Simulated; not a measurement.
# C chain started as a zigzag: period, moment and channels by functional, part 2 of 3

How many channels does the C chain started as a zigzag carry, and how sure is the answer?

DFT PBE, plane waves, PAW; relaxation of a chain's period (the session's first sound run).

So far. Step 2 (Relaxation of atoms and period, level PBE, cutoff 420 …): The cell's length comes to 2.565 Å with no moment. The two atoms stand evenly on a line, so the true period is half of it.

**3. The wire at its relaxed period, level PBE, cutoff 420 eV**

This step: DFT PBE, plane waves, PAW; channels and complex bands of a perfect chain.

At the relaxed period the Bloch states of the perfect chain are found at each energy: those that move forward count the open channels, and those that decay describe how a disturbance dies away inside the wire itself. An energy step of 0.035 eV is under the 0.039 eV that the program asks for its thermal average at 300 K.

File input.yaml:

```yaml
crystal:
  lattice:
    - [9.0, 0.0, 0.0]
    - [0.0, 7.5, 0.0]
    - [0.0, 0.0, 2.5651506509]
  atoms:
    - { symbol: C, position: [0.499999787, 0.5, 0.0] }
    - { symbol: C, position: [0.500000213, 0.5, 0.5] }
kpoints:
  mp_grid: { grid: [1, 1, 32] }
  band_path: { path: ["Γ", Z], npoints: 60 }
scf:
  occupations: { method: fermi_dirac, width: 0.05 }
hamiltonian:
  xc: pbe
output:
  transmission:
    e_range: [-2, 2]
    de: 0.035
    kmesh: [1, 1]
    reduced_basis: true
    leads: [[0, 0]]
  dos: { projected: true, e_range: [-6, 4] }
  write_potential: true
  write_density: true
  volumetric_format: npy
  elf: true
```

Launch:

```console
$ dft run input.yaml --threads 4 --pin off --max-ram 8192MiB --backend cpu --events-out ev --progress --plain --runs-dir out
```

Numbers of over 12 decimals in the logs are rounded to 6 here.

What it wrote:

```text
Warning: the atoms were moved onto the symmetric positions of the space group found under crystal.symmetry.tolerance 1.0e-5 (fractional; no operation is sought that the atoms, as they stand in a round, miss by more than twice it, and no atom is moved by as much as it), and the run uses the moved positions. Before a round's move an operation carried an atom to 3.83e-6 Å from where it should land, the largest such dist [...]
[...]
Crystal: 2 atoms, lattice volume = 173.148 Å³
Basis set: ecut = 420 eV, 3391 PW (Γ)
Bands: 8, of which v1, the nominal top of the filled ones, is band 4 counted from 1 (3 counted from 0)
Symmetry: 16 space group operations
[...]
k-points: 17 of 32
[...]
SCF iter   1: F=—  HF=-499.915035 eV  |F-HF|=—  |Δ(HF+E_count)|=         —  Δρ=2.86e-3  dr2=5.70e-3  ethr=1.77e-3  ⟨swp⟩=5.0  Hψ=981  notcnv=0
[...]
SCF iter   6: F=-499.917494 eV  HF=-499.917494 eV  |F-HF|=1.41e-11  |Δ(HF+E_count)|=   5.06e-9  Δρ=1.87e-7  dr2=5.34e-11  ethr=1.15e-11  ⟨swp⟩=1.8  Hψ=622  notcnv=0
SCF 1 converged in 6 iterations: F = -499.917494 eV  dr2 = 5.34e-11
[...]
NSCF: frozen V_eff on 61 k-points
transmission: 4 of 24 steps passed
transmission: 8 of 24 steps passed
[...]
transmission: 24 of 24 steps passed
WARN: The output density's exchange-correlation potential varies sharply where the density is thin. Do not read a vacuum level from v_tot or v_xc, or from such a field of the output density. On a cell that repeats whose density bears no net charge and no dipole along the vacuum's axis use v_es (v_loc + v_h of the components); under efield.dipole_correction with no amplitude use v_es + v_field, which holds any externa [...]
SCF converged after 6 iterations
Free energy (F): -499.917494 eV
[...]
Internal energy: -499.908829 eV  (E = F + TS)
E sigma→0 (E₀):  -499.913161 eV
Entropy (-TS):   -0.008665 eV (-4.333 meV/atom)
Fermi energy:    -4.040828 eV
[...]
--- Band table (eV; the first three rows and the last of 17) ---
[...]
--- Transmission ---
  basis      : 595 plane waves across, 4 finite elements along
  points     : 1, standing for a mesh of 1 x 1
  filling    : by the input's occupations and mesh, since the crystals that have channels conduct as metals do. If one of these is a semiconductor, that mesh has misplaced its level
  energies   : 115 from -2.000000 to 1.990000 eV about the Fermi level, 0.035000 eV apart; the leads are filled to 0.000000 eV, and channels, transmission and decay are at -0.005000 eV
  crystal 0  : C2, at the sites [0, 0], period 2.5652 Å: whole cells are its period
    offset         : up to 0.0000 Å between an atom of the period and one for which it stands
    filled         : 0.9 meV over the level at which it is neutral
    channels       : 2.000000e0 a spin
    conductance    : 2.2957e14 S/m² at 300 K; may be off by some 0.0 % by where its bands' edges are placed, 0.0 % from the distance to neutral
```

The job ended after 7.6 s (4 threads of Arm Neoverse V2, shared host; peak memory 0.44 GiB; 25 s of CPU time).

This step gave:

- channels at the energy nearest the Fermi level, one spin: 2
- conductance of the lead as this run defines it: 2.000 G₀
- band gap: 0 eV

The open channels of the lead, one spin stays at 2 for energy from -2 to 1.99 eV.

The slowest values at each energy, most degenerate partners merged, listed up to 1.5 1/Å. Im kz of the slowest decaying states against energy, zero at the Fermi level:

| energy (eV) | decay 1 (Å⁻¹) | decay 2 (Å⁻¹) | decay 3 (Å⁻¹) | decay 4 (Å⁻¹) |
| --- | --- | --- | --- | --- |
| -2.000 | 0.864 | 1.29 | 1.46 | 1.46 |
| -1.790 | 0.866 | 1.27 | 1.44 | 1.44 |
| -1.615 | 0.868 | 1.25 | 1.42 | 1.43 |
| -1.405 | 0.869 | 1.23 | 1.40 | 1.41 |
| -1.195 | 0.869 | 1.20 | 1.38 | 1.39 |
| -0.985 | 0.870 | 1.18 | 1.36 | 1.37 |
| -0.810 | 0.869 | 1.16 | 1.34 | 1.35 |
| -0.600 | 0.869 | 1.14 | 1.32 | 1.33 |
| -0.390 | 0.867 | 1.11 | 1.30 | 1.31 |
| -0.215 | 0.866 | 1.09 | 1.29 | 1.29 |
| -0.005 | 0.864 | 1.06 | 1.26 | 1.27 |
| 0.205 | 0.861 | 1.04 | 1.24 | 1.25 |
| 0.415 | 0.859 | 1.01 | 1.22 | 1.22 |
| 0.590 | 0.856 | 0.985 | 1.20 | 1.21 |
| 0.800 | 0.852 | 0.955 | 1.18 | 1.18 |
| 1.010 | 0.848 | 0.925 | 1.15 | 1.16 |
| 1.185 | 0.844 | 0.899 | 1.13 | 1.14 |
| 1.395 | 0.839 | 0.867 | 1.11 | 1.11 |
| 1.605 | 0.833 | 0.834 | 1.08 | 1.09 |
| 1.815 | 0.799 | 0.827 | 1.06 | 1.06 |

The electronic bands at the labelled points (eV, zero at the Fermi level):

| point | band 3 | band 4 | band 5 | band 6 | band 7 | band 8 |
| --- | --- | --- | --- | --- | --- | --- |
| Γ | -5.32 | -5.32 | 4.16 | 6.05 | 6.11 | 6.88 |
| halfway | -3.97 | -3.97 | 5.53 | 6.18 | 6.18 | 7.47 |
| Z | 0.00 | 0.00 | 0.00 | 0.00 | 9.41 | 9.41 |

The electronic bands as a text plot (rows in eV, shown from -5.3 to 6.9 only):

```
    6.6 |            **********   ***        ****
    6.1 |**************              *  *****
    5.6 |                           ****
    5.1 |                    *******    **
    4.6 |          **********             ***
    4.1 |**********                          **
    3.6 |                                      **
    3.1 |                                        **
    2.6 |                                          **
    2.1 |                                            ***
    1.5 |                                               **
    1.0 |                                                 ***
    0.5 |                                                    ***
    0.0 |                                                       *
   -0.5 |                                                    ***
   -1.0 |                                                 ***
   -1.5 |                                             ****
   -2.0 |                                          ***
   -2.5 |                                       ***
   -3.0 |                                  *****
   -3.5 |                             *****
   -4.0 |                         ****
   -4.6 |                 ********
   -5.1 |*****************
         Γ                                                      Z
```

Valence density in the ca plane at fractional y = 0.500, with atoms of C within 0.2 Å of it. It is the smooth field of the valence electrons, not physical close to the nuclei.

Ten even steps from '0' (0.0 e/Å³) to '9' (2.3 e/Å³), each cell a mean:
```
0000000000000
0000000000000
0000000000000
0000000000000
0000000000000
0000000000000
0000000000000
0000000000000
0000000000000
2211122221112
5555555555555
7899998899998
7788877778887
3333333333333
0000000000000
0000000000000
0000000000000
0000000000000
0000000000000
0000000000000
0000000000000
0000000000000
0000000000000
0000000000000
```
Columns run along c (2.6 Å), rows up along a (9.0 Å). Atoms in or near the plane, at fractional coordinates: C at (0.00, 0.50), C at (0.50, 0.50).

ELF in the ca plane at fractional y = 0.500, with atoms of C within 0.2 Å of it. It is the smooth field of the valence electrons, not physical close to the nuclei.

Ten even steps from '0' (0.00) to '9' (0.88), each cell a mean:
```
0000000000000
0000000000000
0000000000000
0000000000000
0000000000000
0000000000000
0000000000000
2222222222222
5555555555555
7788877778887
5689975579986
0289950059982
2489962269984
7789987789987
6667666666766
3333333333333
1111111111111
0000000000000
0000000000000
0000000000000
0000000000000
0000000000000
0000000000000
0000000000000
```
Columns run along c (2.6 Å), rows up along a (9.0 Å). Atoms in or near the plane, at fractional coordinates: C at (0.00, 0.50), C at (0.50, 0.50).

Electrostatic potential energy in the ca plane at fractional y = 0.500, with atoms of C within 0.2 Å of it. With pseudopotentials it is smooth inside the atoms' cores, unlike the true potential.

Values in eV, 24 rows by 13 columns, each cell a mean:
```
  1   1   1   1   1   1   1   1   1   1   1   1   1
  1   1   1   1   1   1   1   1   1   1   1   1   1
  1   1   1   1   1   1   1   1   1   1   1   1   1
  1   1   1   1   1   1   1   1   1   1   1   1   1
  1   1   1   1   1   1   1   1   1   1   1   1   1
  1   1   1   1   1   1   1   1   1   1   1   1   1
  1   1   1   1   1   1   1   1   1   1   1   1   1
  1   1   1   1   1   1   1   1   1   1   1   1   1
 -1  -1   0   0   0  -1  -1  -1  -1   0   0   0  -1
 -9  -8  -6  -4  -5  -7  -9  -9  -7  -5  -4  -6  -8
-48 -42 -28 -17 -21 -36 -47 -47 -36 -21 -17 -28 -42
-69 -68 -55 -35 -43 -66 -69 -69 -66 -43 -35 -55 -68
-64 -59 -43 -26 -33 -54 -64 -64 -54 -33 -26 -43 -59
-23 -20 -13  -9 -10 -16 -22 -22 -16 -10  -9 -13 -20
 -3  -3  -2  -2  -2  -2  -3  -3  -2  -2  -2  -2  -3
  0   0   0   0   0   0   0   0   0   0   0   0   0
  1   1   1   1   1   1   1   1   1   1   1   1   1
  1   1   1   1   1   1   1   1   1   1   1   1   1
  1   1   1   1   1   1   1   1   1   1   1   1   1
  1   1   1   1   1   1   1   1   1   1   1   1   1
  1   1   1   1   1   1   1   1   1   1   1   1   1
  1   1   1   1   1   1   1   1   1   1   1   1   1
  1   1   1   1   1   1   1   1   1   1   1   1   1
  1   1   1   1   1   1   1   1   1   1   1   1   1
```
Columns run along c (2.6 Å; values clipped at the 3rd and 97th percentile), rows up along a (9.0 Å). Atoms in or near the plane, at fractional coordinates: C at (0.00, 0.50), C at (0.50, 0.50).

By hand: the program gives 2.2957 × 10^14 S/m² over the cell's cross-section of 67.50 Å² = 6.750 × 10^-19 m², so one cell conducts 1.550 × 10^-4 S. Divided by G0 = 2e²/h = 7.748 × 10^-5 S this is 2.00 G0, a resistance of 6.45 kΩ.

At the computed energy nearest the Fermi level there are 2 channels a spin, and the thermal average gives 2.00 G₀.

**4. The relaxed wire**

This step: DFT PBEsol, plane waves, PAW; relaxation of a chain's period.

The relaxation is repeated under another functional. PBEsol weakens PBE's gradient terms and usually lands between LDA and PBE.

File input.yaml:

```yaml
crystal:
  lattice:
    - [9.0, 0.0, 0.0]
    - [0.0, 7.5, 0.0]
    - [0.0, 0.0, 2.5499526482]
  atoms:
    - { symbol: C, position: [0.462337948, 0.5, 0.0], spin: 0.3 }
    - { symbol: C, position: [0.537662052, 0.5, 0.5], spin: 0.3 }
magnetization:
  spin_polarized: true
kpoints:
  mp_grid: { grid: [1, 1, 32] }
scf:
  occupations: { method: fermi_dirac, width: 0.05 }
hamiltonian:
  xc: pbesol
relax:
  cell: { fix: [a, b, alpha, beta, gamma] }
  max_steps: 60
```

What it wrote:

```text
[...]
Crystal: 2 atoms, lattice volume = 172.122 Å³
Basis set: ecut = 420 eV, 3375 PW (Γ), exchange–correlation on 128×108×36 points (8 copies of the dense FFT grid, shifted against one another)
Bands: 9, of which v1, the nominal top of the filled ones, is band 4 counted from 1 (3 counted from 0)
Symmetry: 8 space group operations
[...]
0.000000       0.018946       0.000000
        0.000000       0.000000      -0.047135
  P = ⅓ Tr σ = -0.0093 GPa (-0.093 kbar)
--- Relaxed structure (6 steps of the walk, 6 accepted, 1 SCFs on fresh bases) ---
[...]
cell:  # Å, volume = 172.9956 Å³
    - [9.0, 0.0, 0.0]
    - [0.0, 7.5, 0.0]
    - [0.0, 0.0, 2.562897]
  atoms:
    - { symbol: C, position: [0.500001, 0.5, 0.0] }
    - { symbol: C, position: [0.499999, 0.5, 0.5] }
[key lines of the parts left out:]
SCF converged after 4 iterations
Magnetization: -0.0000 μB (4.0000 up, 4.0000 down)
Free energy (F): -491.173060 eV
Fermi energy:    -4.075118 eV
```

Elapsed: 7.8 s, on 4 threads; peak memory 0.39 GiB; 29 s of CPU time.

The steps of the relaxation:

| step | energy less that of the first step (eV) | largest force component (eV/Å) | pressure (GPa) | volume (Å³) |
| --- | --- | --- | --- | --- |
| 1 | 0.0000 | 6.7579 | -3.44 | 172.12 |
| 2 | -0.8696 | 4.5066 | -2.49 | 172.65 |
| 3 | -1.4608 | 0.4002 | 3.60 | 164.22 |
| 4 | -1.8099 | 0.6009 | -0.05 | 172.69 |
| 5 | -1.8436 | 0.0022 | 0.03 | 172.88 |
| 6 | -1.8436 | 0.0001 | -0.02 | 173.00 |
| 7* | -1.8438 | 0.0001 | -0.01 | 173.00 |

Relaxation steps marked * repeat the geometry before them on a plane-wave basis chosen anew for their cell, so energy and pressure can jump there.

Forces are held to the 8 operations that the run works with; a distortion that breaks them can't arise in this run.

| cell as run | before | after | change |
| --- | --- | --- | --- |
| c (Å) | 2.550 | 2.563 | +0.5 % |

The atoms that moved most (Å, along periodic axes as changes of fractional coordinates times the final cell, across vacuum about the mean position):

| atom | dx | dy | dz | length |
| --- | --- | --- | --- | --- |
| C1 | 0.339 | 0.000 | 0.000 | 0.339 |
| C2 | -0.339 | 0.000 | 0.000 | 0.339 |

The relaxed structure:

```xyz
2
Lattice="9.0000 0.0000 0.0000 0.0000 7.5000 0.0000 0.0000 0.0000 2.5629" Properties=species:S:1:pos:R:3
C     4.5000    3.7500    0.0000
C     4.5000    3.7500    1.2814
```

The cell's length comes to 2.563 Å, -0.1 % against the first run, with no moment. The two atoms stand evenly on a line, so the true period is half of it.

**5. The perfect wire, level PBEsol, cutoff 420 eV**

This step: DFT PBEsol, plane waves, PAW; channels and complex bands of a perfect chain.

The channels are counted again under PBEsol, at the period that it gave.

File input.yaml:

```yaml
crystal:
  lattice:
    - [9.0, 0.0, 0.0]
    - [0.0, 7.5, 0.0]
    - [0.0, 0.0, 2.5628974869]
  atoms:
    - { symbol: C, position: [0.500000787, 0.5, 0.0] }
    - { symbol: C, position: [0.499999213, 0.5, 0.5] }
kpoints:
  mp_grid: { grid: [1, 1, 32] }
  band_path: { path: ["Γ", Z], npoints: 60 }
scf:
  occupations: { method: fermi_dirac, width: 0.05 }
hamiltonian:
  xc: pbesol
output:
  transmission:
    e_range: [-2, 2]
    de: 0.035
    kmesh: [1, 1]
    reduced_basis: true
    leads: [[0, 0]]
  dos: { projected: true, e_range: [-6, 4] }
```

What it wrote:

```text
[...]
Crystal: 2 atoms, lattice volume = 172.996 Å³
Basis set: ecut = 420 eV, 3383 PW (Γ)
Bands: 8, of which v1, the nominal top of the filled ones, is band 4 counted from 1 (3 counted from 0)
Symmetry: 16 space group operations
[...]
k-points: 17 of 32
[...]
Fermi energy:    -4.075104 eV
[...]
--- Band table (eV; the first three rows and the last of 17) ---
[...]
--- Transmission ---
  basis      : 595 plane waves across, 4 finite elements along
  points     : 1, standing for a mesh of 1 x 1
[...]
crystal 0  : C2, at the sites [0, 0], period 2.5629 Å: whole cells are its period
[...]
filled         : 0.9 meV over the level at which it is neutral
    channels       : 2.000000e0 a spin
[...]
[key lines of the parts left out:]
SCF converged after 6 iterations
Free energy (F): -491.173047 eV
```

It took 7.5 s on 4 threads; peak memory 0.43 GiB; 25 s of CPU time.

At the computed energy nearest the Fermi level there are 2 channels a spin, and the thermal average gives 2.00 G₀.

**6. Relaxing the period**

This step: DFT LDA, plane waves, PAW; relaxation of a chain's period.

The relaxation is repeated under another functional. LDA has no gradient terms and tends to overbind, so it marks the short end of the likely bond lengths.

File input.yaml:

```yaml
crystal:
  lattice:
    - [9.0, 0.0, 0.0]
    - [0.0, 7.5, 0.0]
    - [0.0, 0.0, 2.5499526482]
  atoms:
    - { symbol: C, position: [0.462337948, 0.5, 0.0], spin: 0.3 }
    - { symbol: C, position: [0.537662052, 0.5, 0.5], spin: 0.3 }
magnetization:
  spin_polarized: true
kpoints:
  mp_grid: { grid: [1, 1, 32] }
scf:
  occupations: { method: fermi_dirac, width: 0.05 }
hamiltonian:
  xc: lda
relax:
  cell: { fix: [a, b, alpha, beta, gamma] }
  max_steps: 60
```

What it wrote:

```text
[...]
Crystal: 2 atoms, lattice volume = 172.122 Å³
Basis set: ecut = 420 eV, 3375 PW (Γ)
Bands: 9, of which v1, the nominal top of the filled ones, is band 4 counted from 1 (3 counted from 0)
Symmetry: 8 space group operations
[...]
k-points: 17 of 32
[...]
Starting moments: Σ|m| = 0.6 μB on 2 of 2 sites
[...]
0.000000       0.018709       0.000000
        0.000000       0.000000       0.006902
  P = ⅓ Tr σ = 0.0087 GPa (0.087 kbar)
--- Relaxed structure (6 steps of the walk, 6 accepted, 1 SCFs on fresh bases) ---
[...]
cell:  # Å, volume = 172.1575 Å³
    - [9.0, 0.0, 0.0]
    - [0.0, 7.5, 0.0]
    - [0.0, 0.0, 2.550481]
  atoms:
    - { symbol: C, position: [0.500000, 0.5, 0.0] }
    - { symbol: C, position: [0.500000, 0.5, 0.500000] }
[key lines of the parts left out:]
SCF converged after 3 iterations
Magnetization: -0.0000 μB (4.0000 up, 4.0000 down)
Free energy (F): -483.552450 eV
Fermi energy:    -4.247825 eV
```

Elapsed: 6.4 s, on 4 threads; peak memory 0.37 GiB; 23 s of CPU time.

Relaxation path:

| step | energy less that of the first step (eV) | largest force component (eV/Å) | pressure (GPa) | volume (Å³) |
| --- | --- | --- | --- | --- |
| 1 | 0.0000 | 7.1632 | -3.80 | 172.12 |
| 2 | -0.9798 | 4.7993 | -2.66 | 172.10 |
| 3 | -1.6459 | 0.4361 | 3.68 | 163.69 |
| 4 | -1.9965 | 0.5245 | -0.11 | 172.17 |
| 5 | -2.0193 | 0.0038 | 0.01 | 172.11 |
| 6 | -2.0193 | 0.0000 | -0.01 | 172.16 |
| 7* | -2.0193 | 0.0000 | 0.01 | 172.16 |

Relaxation steps marked * repeat the geometry before them on a plane-wave basis chosen anew for their cell, so energy and pressure can jump there.

The run keeps the 8 symmetry operations that it works with, so distortions that break them were not tested.

| cell as run | before | after | change |
| --- | --- | --- | --- |
| c (Å) | 2.550 | 2.550 | +0.0 % |

The atoms that moved most (Å, along periodic axes as changes of fractional coordinates times the final cell, across vacuum about the mean position):

| atom | dx | dy | dz | length |
| --- | --- | --- | --- | --- |
| C1 | 0.339 | 0.000 | 0.000 | 0.339 |
| C2 | -0.339 | 0.000 | 0.000 | 0.339 |

Final coordinates:

```xyz
2
Lattice="9.0000 0.0000 0.0000 0.0000 7.5000 0.0000 0.0000 0.0000 2.5505" Properties=species:S:1:pos:R:3
C     4.5000    3.7500    0.0000
C     4.5000    3.7500    1.2752
```

The cell's length comes to 2.550 Å, -0.6 % against the first run, with no moment. The two atoms stand evenly on a line, so the true period is half of it.

**7. The perfect wire, level LDA, cutoff 420 eV**

This step: DFT LDA, plane waves, PAW; channels and complex bands of a perfect chain.

The channels are counted again under LDA, at the period that it gave.

File input.yaml:

```yaml
crystal:
  lattice:
    - [9.0, 0.0, 0.0]
    - [0.0, 7.5, 0.0]
    - [0.0, 0.0, 2.5504813094]
  atoms:
    - { symbol: C, position: [0.499999703, 0.5, 0.0] }
    - { symbol: C, position: [0.500000297, 0.5, 0.5] }
kpoints:
  mp_grid: { grid: [1, 1, 32] }
  band_path: { path: ["Γ", Z], npoints: 60 }
scf:
  occupations: { method: fermi_dirac, width: 0.05 }
hamiltonian:
  xc: lda
output:
  transmission:
    e_range: [-2, 2]
    de: 0.035
    kmesh: [1, 1]
    reduced_basis: true
    leads: [[0, 0]]
  dos: { projected: true, e_range: [-6, 4] }
```

What it wrote:

```text
[...]
Crystal: 2 atoms, lattice volume = 172.157 Å³
Basis set: ecut = 420 eV, 3375 PW (Γ)
Bands: 8, of which v1, the nominal top of the filled ones, is band 4 counted from 1 (3 counted from 0)
Symmetry: 16 space group operations
[...]
k-points: 17 of 32
[...]
Fermi energy:    -4.247810 eV
[...]
--- Band table (eV; the first three rows and the last of 17) ---
[...]
--- Transmission ---
  basis      : 595 plane waves across, 4 finite elements along
  points     : 1, standing for a mesh of 1 x 1
[...]
crystal 0  : C2, at the sites [0, 0], period 2.5505 Å: whole cells are its period
[...]
filled         : 1.1 meV over the level at which it is neutral
    channels       : 2.000000e0 a spin
[...]
[key lines of the parts left out:]
SCF converged after 6 iterations
Free energy (F): -483.552450 eV
```

Run time: 6.9 s. Hardware: 4 threads; peak memory 0.43 GiB; 23 s of CPU time.

At the computed energy nearest the Fermi level there are 2 channels a spin, and the thermal average gives 2.00 G₀.

(Part 2 of 3 ends here.)

[Logs are printed without paths, hosts, clocks, repeated set-up lines and the standing remarks that a program may print on its own settings, such as how far it seeks lower states.]

[Hosts, paths, dates, database ids (printed as entryN), source tags and the programs' standing remarks are cut or masked in the printed files.]
